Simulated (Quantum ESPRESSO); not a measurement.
# In7GaP8 (In on 88 % of the Ga sites, one arrangement): unfolded bands, part 3 of 5

Wanted: the spectral function A(k,E) of In7GaP8 (In on 88 % of the Ga sites, one arrangement) along the parent's path. Spin–orbit coupling is left out of the bands unless a step names it.

Quantum ESPRESSO 7.5; DFT, LDA, plane waves, ultrasoft GBRV pseudopotentials, scalar-relativistic.

So far, gap on the k-mesh (eV): step 2 (relaxation) 0.441; step 3 (self-consistent run) 0.441.

The structure was built from a prototype and need not be the compound's stable phase.

### Step 4. Projected DOS and spectra

projwfc.x splits the states by atom and shell, which the spectra need, since each shell has its own cross section.

File projwfc.in:

```
&projwfc
  prefix = 'pes'
  outdir = './tmp'
  filpdos = 'pes'
  ngauss = 0
  degauss = 0.00735
  DeltaE = 0.05
  Emin = -22.98
  Emax = 19.02
/
```

The run is started by

```sh
> OMP_NUM_THREADS=1 mpirun -n 8 projwfc.x -in projwfc.in > projwfc.out
```

Log:

```text
[banner, memory and clock lines left out]
Program PROJWFC v.7.5 starts

          URL

     ./tmp/pes.save/

     IMPORTANT: XC functional enforced from input :
     Exchange-correlation= PZ
                           (   1   1   0   0   0   0   0)
     Any further DFT definition will be discarded
     Please, verify this is what you really want

     Gaussian broadening (read from input): ngauss,degauss=   0    0.007350

     Calling projwave ....
     one sub-group per band group will be used

     linear algebra parallelized on   4 procs

  Problem Sizes
  natomwfc =          107
  nx       =           54
  nbnd     =           95
  nkstot   =            8
  npwx     =         1428
  nkb      =          288

     Atomic states used for projection
     (read from pseudopotential files):

     state #   1: atom   1 (In ), wfc  1 (l=2 m= 1)
     state #   2: atom   1 (In ), wfc  1 (l=2 m= 2)
     state #   3: atom   1 (In ), wfc  1 (l=2 m= 3)
     state #   4: atom   1 (In ), wfc  1 (l=2 m= 4)
     state #   5: atom   1 (In ), wfc  1 (l=2 m= 5)
     state #   6: atom   1 (In ), wfc  2 (l=0 m= 1)
     state #   7: atom   1 (In ), wfc  3 (l=1 m= 1)
     state #   8: atom   1 (In ), wfc  3 (l=1 m= 2)
     state #   9: atom   1 (In ), wfc  3 (l=1 m= 3)
     state #  10: atom   2 (In ), wfc  1 (l=2 m= 1)
     state #  11: atom   2 (In ), wfc  1 (l=2 m= 2)
     state #  12: atom   2 (In ), wfc  1 (l=2 m= 3)
     state #  13: atom   2 (In ), wfc  1 (l=2 m= 4)
     state #  14: atom   2 (In ), wfc  1 (l=2 m= 5)
     state #  15: atom   2 (In ), wfc  2 (l=0 m= 1)
     state #  16: atom   2 (In ), wfc  3 (l=1 m= 1)
[...]
state #  19: atom   3 (Ga ), wfc  1 (l=1 m= 1)
     state #  20: atom   3 (Ga ), wfc  1 (l=1 m= 2)
     state #  21: atom   3 (Ga ), wfc  1 (l=1 m= 3)
     state #  22: atom   3 (Ga ), wfc  2 (l=2 m= 1)
     state #  23: atom   3 (Ga ), wfc  2 (l=2 m= 2)
     state #  24: atom   3 (Ga ), wfc  2 (l=2 m= 3)
     state #  25: atom   3 (Ga ), wfc  2 (l=2 m= 4)
     state #  26: atom   3 (Ga ), wfc  2 (l=2 m= 5)
     state #  27: atom   3 (Ga ), wfc  3 (l=0 m= 1)
     state #  28: atom   3 (Ga ), wfc  4 (l=1 m= 1)
     state #  29: atom   3 (Ga ), wfc  4 (l=1 m= 2)
     state #  30: atom   3 (Ga ), wfc  4 (l=1 m= 3)
[...]
state #  68: atom   8 (In ), wfc  1 (l=2 m= 2)
     state #  69: atom   8 (In ), wfc  1 (l=2 m= 3)
     state #  70: atom   8 (In ), wfc  1 (l=2 m= 4)
     state #  71: atom   8 (In ), wfc  1 (l=2 m= 5)
     state #  72: atom   8 (In ), wfc  2 (l=0 m= 1)
     state #  73: atom   8 (In ), wfc  3 (l=1 m= 1)
     state #  74: atom   8 (In ), wfc  3 (l=1 m= 2)
     state #  75: atom   8 (In ), wfc  3 (l=1 m= 3)
     state #  76: atom   9 (P  ), wfc  1 (l=0 m= 1)
     state #  77: atom   9 (P  ), wfc  2 (l=1 m= 1)
     state #  78: atom   9 (P  ), wfc  2 (l=1 m= 2)
     state #  79: atom   9 (P  ), wfc  2 (l=1 m= 3)
     state #  80: atom  10 (P  ), wfc  1 (l=0 m= 1)
     state #  81: atom  10 (P  ), wfc  2 (l=1 m= 1)
     state #  82: atom  10 (P  ), wfc  2 (l=1 m= 2)
     state #  83: atom  10 (P  ), wfc  2 (l=1 m= 3)
     state #  84: atom  11 (P  ), wfc  1 (l=0 m= 1)
     state #  85: atom  11 (P  ), wfc  2 (l=1 m= 1)
     state #  86: atom  11 (P  ), wfc  2 (l=1 m= 2)
     state #  87: atom  11 (P  ), wfc  2 (l=1 m= 3)
     state #  88: atom  12 (P  ), wfc  1 (l=0 m= 1)
     state #  89: atom  12 (P  ), wfc  2 (l=1 m= 1)
     state #  90: atom  12 (P  ), wfc  2 (l=1 m= 2)
     state #  91: atom  12 (P  ), wfc  2 (l=1 m= 3)
[...]
state # 100: atom  15 (P  ), wfc  1 (l=0 m= 1)
     state # 101: atom  15 (P  ), wfc  2 (l=1 m= 1)
     state # 102: atom  15 (P  ), wfc  2 (l=1 m= 2)
     state # 103: atom  15 (P  ), wfc  2 (l=1 m= 3)
     state # 104: atom  16 (P  ), wfc  1 (l=0 m= 1)
     state # 105: atom  16 (P  ), wfc  2 (l=1 m= 1)
     state # 106: atom  16 (P  ), wfc  2 (l=1 m= 2)
     state # 107: atom  16 (P  ), wfc  2 (l=1 m= 3)

 k =   0.0000000000  0.0000000000  0.0000000000
==== e(   1) =   -87.03019 eV ====
     psi = 0.333*[#  19]+0.333*[#  20]+0.333*[#  21]
    |psi|^2 = 1.000
==== e(   2) =   -87.03019 eV ====
     psi = 0.333*[#  19]+0.333*[#  20]+0.333*[#  21]
    |psi|^2 = 1.000
==== e(   3) =   -87.03019 eV ====
     psi = 0.333*[#  19]+0.333*[#  20]+0.333*[#  21]
    |psi|^2 = 1.000
==== e(   4) =    -7.92062 eV ====
     psi = 0.323*[#  23]+0.323*[#  24]+0.323*[#  26]+0.003*[#  76]+0.003*[#  84]
          +0.003*[#  88]+0.003*[# 100]+0.001*[#   2]+0.001*[#  12]+0.001*[#  35]
          +0.001*[#  44]+0.001*[#  60]+0.001*[#  68]
    |psi|^2 = 1.000
==== e(   5) =    -7.92062 eV ====
     psi = 0.323*[#  23]+0.323*[#  24]+0.323*[#  26]+0.003*[#  76]+0.003*[#  84]
          +0.003*[#  88]+0.003*[# 100]+0.001*[#   2]+0.001*[#  12]+0.001*[#  35]
          +0.001*[#  44]+0.001*[#  60]+0.001*[#  68]
    |psi|^2 = 1.000
==== e(   6) =    -7.92062 eV ====
     psi = 0.323*[#  23]+0.323*[#  24]+0.323*[#  26]+0.003*[#  76]+0.003*[#  84]
          +0.003*[#  88]+0.003*[# 100]+0.001*[#   2]+0.001*[#  12]+0.001*[#  35]
          +0.001*[#  44]+0.001*[#  60]+0.001*[#  68]
    |psi|^2 = 1.000
==== e(   7) =    -7.83630 eV ====
     psi = 0.498*[#  22]+0.498*[#  25]
    |psi|^2 = 1.000
==== e(   8) =    -7.83630 eV ====
     psi = 0.498*[#  22]+0.498*[#  25]
    |psi|^2 = 1.000
==== e(   9) =    -7.54436 eV ====
     psi = 0.064*[#  50]+0.064*[#  51]+0.064*[#  53]+0.047*[#   3]+0.047*[#   5]
          +0.047*[#  11]+0.047*[#  14]+0.047*[#  32]+0.047*[#  33]+0.047*[#  41]
          +0.047*[#  42]+0.047*[#  59]+0.047*[#  62]+0.047*[#  69]+0.047*[#  71]
          +0.029*[#   2]+0.029*[#  12]+0.029*[#  35]+0.029*[#  44]+0.029*[#  60]
          +0.029*[#  68]+0.014*[#  80]+0.014*[#  92]+0.014*[#  96]+0.014*[# 104]
          +0.002*[#  23]+0.002*[#  24]+0.002*[#  26]
    |psi|^2 = 0.999
==== e(  10) =    -7.54436 eV ====
     psi = 0.064*[#  50]+0.064*[#  51]+0.064*[#  53]+0.047*[#   3]+0.047*[#   5]
          +0.047*[#  11]+0.047*[#  14]+0.047*[#  32]+0.047*[#  33]+0.047*[#  41]
          +0.047*[#  42]+0.047*[#  59]+0.047*[#  62]+0.047*[#  69]+0.047*[#  71]
          +0.029*[#   2]+0.029*[#  12]+0.029*[#  35]+0.029*[#  44]+0.029*[#  60]
          +0.029*[#  68]+0.014*[#  80]+0.014*[#  92]+0.014*[#  96]+0.014*[# 104]
          +0.002*[#  23]+0.002*[#  24]+0.002*[#  26]
    |psi|^2 = 0.999
==== e(  11) =    -7.54436 eV ====
     psi = 0.064*[#  50]+0.064*[#  51]+0.064*[#  53]+0.047*[#   3]+0.047*[#   5]
          +0.047*[#  11]+0.047*[#  14]+0.047*[#  32]+0.047*[#  33]+0.047*[#  41]
          +0.047*[#  42]+0.047*[#  59]+0.047*[#  62]+0.047*[#  69]+0.047*[#  71]
[...]
+0.005*[#  61]+0.005*[#  70]
[...]
psi = 0.072*[#   3]+0.072*[#   5]+0.072*[#  11]+0.072*[#  14]+0.072*[#  32]
[...]
+0.005*[#  61]+0.005*[#  70]
[...]
+0.004*[#  71]
[...]
+0.004*[#  71]
[...]
+0.004*[#  71]
[...]
+0.001*[#  10]+0.001*[#  58]+0.001*[#  67]
[...]
+0.001*[#  10]+0.001*[#  58]+0.001*[#  67]
[...]
+0.001*[#  10]+0.001*[#  58]+0.001*[#  67]
[...]
+0.046*[#  49]+0.046*[#  52]+0.021*[#  34]+0.021*[#  43]
[...]
+0.046*[#  49]+0.046*[#  52]+0.021*[#  34]+0.021*[#  43]
[...]
+0.003*[#  71]
[...]
+0.003*[#  71]
[...]
+0.003*[#  71]
[...]
+0.011*[#  69]+0.011*[#  71]
[...]
+0.011*[#  69]+0.011*[#  71]
[...]
+0.011*[#  69]+0.011*[#  71]
[...]
+0.043*[#  54]
[...]
+0.002*[#  91]+0.002*[# 101]+0.002*[# 102]+0.002*[# 103]
[...]
+0.002*[#  62]+0.002*[#  69]+0.002*[#  71]
[...]
+0.002*[#  62]+0.002*[#  69]+0.002*[#  71]
[...]
+0.002*[#  62]+0.002*[#  69]+0.002*[#  71]
[...]
+0.001*[# 107]
[...]
+0.002*[# 100]
[...]
+0.002*[# 100]
[...]
+0.002*[# 100]
[...]
+0.001*[# 103]
[...]
+0.024*[# 107]
[...]
+0.024*[# 107]
[...]
+0.024*[# 107]
[...]
+0.001*[#  50]+0.001*[#  51]+0.001*[#  53]
[...]
+0.001*[#  50]+0.001*[#  51]+0.001*[#  53]
[...]
+0.001*[#  50]+0.001*[#  51]+0.001*[#  53]
[...]
+0.006*[#  65]+0.006*[#  75]
[...]
+0.003*[#  56]+0.003*[#  57]
[...]
+0.003*[#  56]+0.003*[#  57]
[...]
+0.003*[#  56]+0.003*[#  57]
[...]
+0.005*[#  45]+0.005*[#  63]+0.005*[#  72]
[...]
+0.014*[# 102]+0.014*[# 103]
[...]
+0.007*[# 102]+0.007*[# 103]
[...]
+0.007*[# 102]+0.007*[# 103]
[...]
k =   0.1767766953  0.1767766953 -0.1767766953
[...]
psi = 0.333*[#  19]+0.333*[#  20]+0.333*[#  21]
[...]
psi = 0.333*[#  19]+0.333*[#  20]+0.333*[#  21]
[...]
psi = 0.333*[#  19]+0.333*[#  20]+0.333*[#  21]
[...]
psi = 0.498*[#  22]+0.498*[#  25]
[...]
psi = 0.498*[#  22]+0.498*[#  25]
[...]
+0.001*[#  99]+0.001*[# 105]+0.001*[# 106]+0.001*[# 107]
[...]
+0.001*[#  99]+0.001*[# 105]+0.001*[# 106]+0.001*[# 107]
[...]
+0.002*[#  10]+0.002*[#  58]+0.002*[#  67]
[...]
+0.005*[#  35]+0.005*[#  44]+0.005*[#  60]+0.005*[#  68]
[...]
+0.003*[#  60]+0.003*[#  68]
[...]
+0.002*[#  44]+0.002*[#  60]+0.002*[#  68]
[...]
+0.002*[#  44]+0.002*[#  60]+0.002*[#  68]
[...]
+0.008*[#  69]+0.008*[#  71]+0.005*[#  31]+0.005*[#  40]
[...]
+0.008*[#  69]+0.008*[#  71]+0.005*[#  31]+0.005*[#  40]
[...]
+0.009*[#  69]+0.009*[#  71]
[...]
+0.001*[#  75]
[...]
+0.002*[#  72]
[...]
+0.002*[#  35]+0.002*[#  44]+0.002*[#  60]+0.002*[#  68]
[...]
+0.002*[#  35]+0.002*[#  44]+0.002*[#  60]+0.002*[#  68]
[...]
+0.001*[#  74]
[...]
+0.002*[# 104]
[...]
+0.002*[# 104]
[...]
+0.001*[#  28]+0.001*[#  29]+0.001*[#  30]+0.001*[#  27]
[...]
+0.001*[#  66]+0.001*[#  73]+0.001*[#  74]
[...]
+0.001*[#  66]+0.001*[#  73]+0.001*[#  74]
[...]
+0.007*[#  66]+0.007*[#  73]+0.007*[#  74]+0.007*[#  75]
[...]
+0.001*[#  36]+0.001*[#  45]+0.001*[#  63]+0.001*[#  72]
[...]
+0.001*[#  36]+0.001*[#  45]+0.001
[... cut ...]
# 104]

[...]
+0.004*[#  72]+0.002*[#  28]+0.002*[#  29]+0.002*[#  30]
[...]
+0.004*[#  72]+0.002*[#  28]+0.002*[#  29]+0.002*[#  30]
[...]
+0.003*[#  84]+0.003*[#  88]+0.003*[# 100]
[...]
+0.001*[#  80]+0.001*[#  92]+0.001*[#  96]+0.001*[# 104]
[...]
+0.011*[#  56]+0.011*[#  57]
[...]
+0.011*[#  56]+0.011*[#  57]
[...]
+0.011*[#  73]+0.011*[#  74]
[...]
+0.011*[#  73]+0.011*[#  74]
[...]
+0.020*[#  74]
[...]
+0.002*[#  68]
[...]
+0.003*[#  99]+0.003*[# 105]+0.003*[# 106]+0.003*[# 107]
[...]
+0.001*[#  36]+0.001*[#  45]+0.001*[#  63]+0.001*[#  72]
[...]
|psi|^2 = 0.914
==== e(  81) =     9.76894 eV ====
     psi = 0.046*[#   6]+0.046*[#  15]+0.046*[#  36]+0.046*[#  45]+0.046*[#  63]
[...]
|psi|^2 = 0.914
==== e(  82) =     9.83312 eV ====
     psi = 0.161*[#  54]+0.028*[#  80]+0.028*[#  92]+0.028*[#  96]+0.028*[# 104]
[...]
+0.002*[#  88]+0.002*[# 100]
    |psi|^2 = 0.855
==== e(  83) =     9.87090 eV ====
     psi = 0.049*[#   6]+0.049*[#  15]+0.049*[#  36]+0.049*[#  45]+0.049*[#  63]
[...]
|psi|^2 = 0.850
==== e(  84) =    10.98001 eV ====
     psi = 0.022*[#   9]+0.022*[#  17]+0.022*[#  37]+0.022*[#  46]+0.022*[#  65]
[...]
+0.008*[#  28]+0.008*[#  29]+0.008*[#  30]
    |psi|^2 = 0.753
==== e(  85) =    10.98002 eV ====
     psi = 0.022*[#   9]+0.022*[#  17]+0.022*[#  37]+0.022*[#  46]+0.022*[#  65]
[...]
+0.008*[#  28]+0.008*[#  29]+0.008*[#  30]
    |psi|^2 = 0.753
==== e(  86) =    11.02960 eV ====
     psi = 0.146*[#  27]+0.086*[#  54]+0.029*[#   6]+0.029*[#  15]+0.029*[#  36]
[...]
+0.014*[# 106]+0.014*[# 107]
    |psi|^2 = 0.903
==== e(  87) =    11.06825 eV ====
     psi = 0.070*[#   6]+0.070*[#  15]+0.070*[#  36]+0.070*[#  45]+0.070*[#  63]
[...]
+0.023*[# 101]+0.023*[# 102]+0.023*[# 103]+0.018*[#  81]+0.018*[#  82]
          +0.018*[#  83]+0.018*[#  93]+0.018*[#  94]+0.018*[#  95]+0.018*[#  97]
          +0.018*[#  98]+0.018*[#  99]+0.018*[# 105]+0.018*[# 106]+0.018*[# 107]
          +0.001*[#   9]+0.001*[#  17]+0.001*[#  37]+0.001*[#  46]+0.001*[#  65]
          +0.001*[#  75]
    |psi|^2 = 0.922
==== e(  88) =    11.66319 eV ====
     psi = 0.023*[#   6]+0.023*[#  15]+0.023*[#  36]+0.023*[#  45]+0.023*[#  63]
          +0.023*[#  72]+0.020*[#  28]+0.020*[#  29]+0.020*[#  30]+0.015*[#   7]
          +0.015*[#   8]+0.015*[#  16]+0.015*[#  18]+0.015*[#  38]+0.015*[#  39]
          +0.015*[#  47]+0.015*[#  48]+0.015*[#  64]+0.015*[#  66]+0.015*[#  73]
          +0.015*[#  74]+0.014*[#  77]+0.014*[#  78]+0.014*[#  79]+0.014*[#  85]
          +0.014*[#  86]+0.014*[#  87]+0.014*[#  89]+
```

It took 1.8 s on 8 MPI ranks of Arm Neoverse V2, shared host.

Numbers from this step:

```yaml
zero_of_energy: valence-band maximum
gap_from_the_dos_mesh: 0.441 eV
share_of_occupied_states_in_no_projected_shell: 0.0016 of the occupied states in the window
```

The DOS has structure finer than the step of the table below, so its rows give means over 0.5 eV, whole bins alone (the curve runs from -16.5 to 4.40 eV). Peaks (eV: height): total -14.70: 45.2, -14.10: 210; P 3p -2.70: 11.0, -1.80: 10.5, -1.50: 9.88, -1.00: 10.2; In 5p -2.70: 5.06, -2.10: 4.20, 3.40: 3.98, 4.10: 7.28; P 3s -14.29: 2.98, -10.60: 3.48, -9.90: 8.82, -9.30: 8.88; In 5s -5.60: 6.75, -5.20: 3.35, 2.30: 3.62, 3.00: 4.68.

Table of DOS by E, zero at the valence-band maximum; means over each step; 7 of 9 lines; values in states/eV/cell:

```
E (eV)   total     P 3p    In 5p     P 3s    In 5s    Ga 4p    In 4d
 -15.5       0        0        0        0        0        0        0
 -15.0    4.98   0.0108  0.00328   0.0419  0.00111  0.00245   0.0502
 -14.5    35.0    0.124    0.101    0.864   0.0240   0.0111     19.0
 -14.0     120    0.750   0.0827    0.586   0.0235   0.0135      118
 -13.5   0.320   4.3e-4   4.2e-5   1.7e-5        0   3.9e-6    0.319
 -13.0       0        0        0        0        0        0        0
 -12.5       0        0        0        0        0        0        0
 -12.0  0.0151   3.6e-5   4.4e-5  0.00957  0.00452   6.2e-6        0
 -11.5    1.16   0.0283   0.0447    0.700    0.299  0.00613   0.0131
 -11.0    2.93    0.135    0.241     1.69    0.582   0.0299   0.0717
 -10.5    5.08    0.265    0.570     2.92    0.842    0.110    0.181
 -10.0    8.43    0.332     1.16     5.09     1.02    0.238    0.386
  -9.5    10.7    0.238     1.85     6.86    0.697    0.326    0.571
  -9.0    3.72   0.0304    0.752     2.51   0.0791    0.108    0.217
  -8.5       0        0        0   1.7e-5        0        0        0
  -8.0       0        0        0        0        0        0        0
  -7.5       0        0        0        0        0        0        0
  -7.0       0        0        0        0        0        0        0
  -6.5   0.239    0.111   0.0142  0.00901   0.0358   9.5e-4  0.00118
  -6.0    5.98     2.78    0.378    0.221     1.57   0.0451   0.0248
  -5.5    11.1     5.28    0.773    0.459     4.27    0.153   0.0489
  -5.0    5.06     2.35    0.452    0.447     1.60   0.0780   0.0433
  -4.5    3.12     1.45    0.277    0.383    0.837   0.0613   0.0372
  -4.0    2.44     1.14    0.230    0.336    0.579   0.0591   0.0313
  -3.5    5.11     2.92     1.32    0.183    0.282    0.310   0.0365
  -3.0    10.5     6.17     2.88    0.331    0.511    0.459   0.0788
  -2.5    11.2     6.88     2.95    0.187    0.336    0.663   0.0784
  -2.0    13.9     8.96     3.74    0.152    0.288    0.528    0.108
  -1.5    12.0     8.13     2.93    0.197    0.286    0.262    0.119
  -1.0    10.2     7.46     2.27   0.0420   0.0736    0.158    0.120
  -0.5    3.85     3.08    0.654  0.00144  0.00111   0.0367   0.0559
   0.0    1.34     1.15    0.155  0.00167   9.3e-4  0.00742   0.0224
   0.5  0.0615  0.00102  0.00224   0.0198   0.0244        0        0
   1.0   0.392   0.0514   0.0628   0.0782   0.0953   0.0252   9.4e-4
   1.5    1.87    0.249    0.466    0.334    0.446    0.110  0.00527
   2.0    7.35     1.54     1.80    0.941     1.40    0.486   0.0240
   2.5    11.5     2.61     3.18     1.28     2.58    0.305   0.0376
   3.0    14.2     4.09     2.89     1.10     3.21    0.582   0.0400
   3.5    5.88     1.29     2.32    0.432    0.910    0.135   0.0153
   4.0    10.3     2.50     4.29    0.255    0.640    0.559   0.0266
```

Simulated valence spectra by photon energy, shown to 13 eV, since a deeper line would dwarf them at some energies; the 100 % can be that line's tail at the edge; this run's widths, added to any smearing of the DOS itself: Gaussian 0.15 eV, Lorentzian 0.2 eV plus 0.08 an eV of depth. Table of intensity by binding energy, zero at the valence-band maximum; values in % of the maximum within 13 eV:

```
binding energy (eV)  21.2 eV  150 eV  1486.7 eV  5950 eV  8047.8 eV
               -1.0     2.38    2.76       1.04     1.36       1.57
               -0.5     4.02    3.98       1.26     1.69       1.96
                0.0     15.0    12.1       2.32     3.06       3.57
                0.5     39.5    29.0       4.61     6.46       7.67
                1.0     82.9    57.2       8.76     13.8       16.9
                1.5     93.1    63.0       10.3     18.3       23.2
                2.0     99.3    64.6       10.8     20.0       25.5
                2.5     81.2    52.9       9.53     18.4       23.7
                3.0     69.8    46.9       9.24     19.1       25.1
                3.5     40.0    29.1       6.56     13.7       18.2
                4.0     20.8    19.8       5.65     13.2       18.2
                4.5     20.9    21.8       6.56     16.7       23.5
                5.0     26.9    28.3       8.43     23.8       34.3
                5.5     36.9    38.5       11.1     34.5       50.7
                6.0     25.2    28.3       8.94     25.5       36.8
                6.5     9.65    13.8       5.61     11.9       16.1
                7.0     4.82    9.88       5.00     8.26       10.4
                7.5     3.63    9.87       5.53     8.31       9.99
                8.0     3.80    11.8       6.82     10.3       12.2
                8.5     5.68    17.1       9.60     15.5       18.7
                9.0     11.9    31.0       16.4     29.7       36.8
                9.5     17.9    45.6       23.5     45.1       56.6
               10.0     15.9    45.0       24.0     44.7       56.1
               10.5     11.0    39.1       22.7     38.5       47.3
               11.0     6.73    36.0       23.5     34.5       40.8
               11.5        -    36.8       27.4     33.9       37.7
               12.0        -    44.0       37.0     40.0       41.7
               12.5        -    62.7       57.8     58.9       59.6
```

Maxima picked by a test of local sharpness, so broad peaks and shoulders can be missing; peaks within 0.45 eV of a curve's cut are left out. Valence peaks, by row:

```
photon energy (eV)  binding energy (eV)  height (% of the maximum within 13 eV)  main shell  its share (%)
              21.2                 9.57                                   18.09       In 5p          44.99
              21.2                 5.57                                   37.27        P 3p          82.15
              21.2                 2.72                                   84.79        P 3p          67.16
              21.2                 1.92                                     100        P 3p          70.08
              21.2                 1.12                                   86.32        P 3p          75.39
               150                14.57                                   466.9       Ga 3d          75.38
               150                 9.72                                   46.91        P 3s          61.56
               150                 5.57                                   38.95        P 3p          64.84
               150                 2.72                                   55.45        P 3p          84.69
               150                 1.82                                   65.78        P 3p          88.33
               150                 1.07                                   59.14        P 3p          91.01
              1487                14.12                                   359.4       In 4d          95.54
              1487                 9.77                                   24.39       In 4d          47.21
              1487                 5.57                                   11.28       In 5s           39.6
              1487                 2.72                                   10.27        P 3p          35.12
              1487                 1.87                                   10.96        P 3p          40.69
              5950                14.07                                   354.2       In 4d          97.51
              5950                 9.72                                   46.61        P 3s          53.87
              5950                 5.57                                   35.14       In 5s          69.92
              5950                 2.77                                   20.69       In 5p          40.34
              5950                 1.87                                   20.24       In 5p          46.42
              8048                14.07                                   351.8       In 4d          97.43
              8048                 9.72                                   58.65        P 3s          55.42
              8048                 5.57                                   51.63       In 5s          75.14
              8048                 2.77                                   26.99       In 5p          41.28
              8048                 1.87                                    25.8       In 5p           48.6
```

(Continued in part 4 of 5.)

[Logs are printed without paths, hosts, clocks, repeated set-up lines and the standing remarks that a program may print on its own settings, such as how far it seeks lower states.]

[Hosts, paths, dates, database ids (printed as entryN), source tags and the programs' standing remarks are cut or masked in the printed files.]

[Maps of the electrostatic potential energy from the unnamed code leave out the sawtooth potential of an applied field or a dipole correction, so their vacuum need not be flat; work functions include it.]
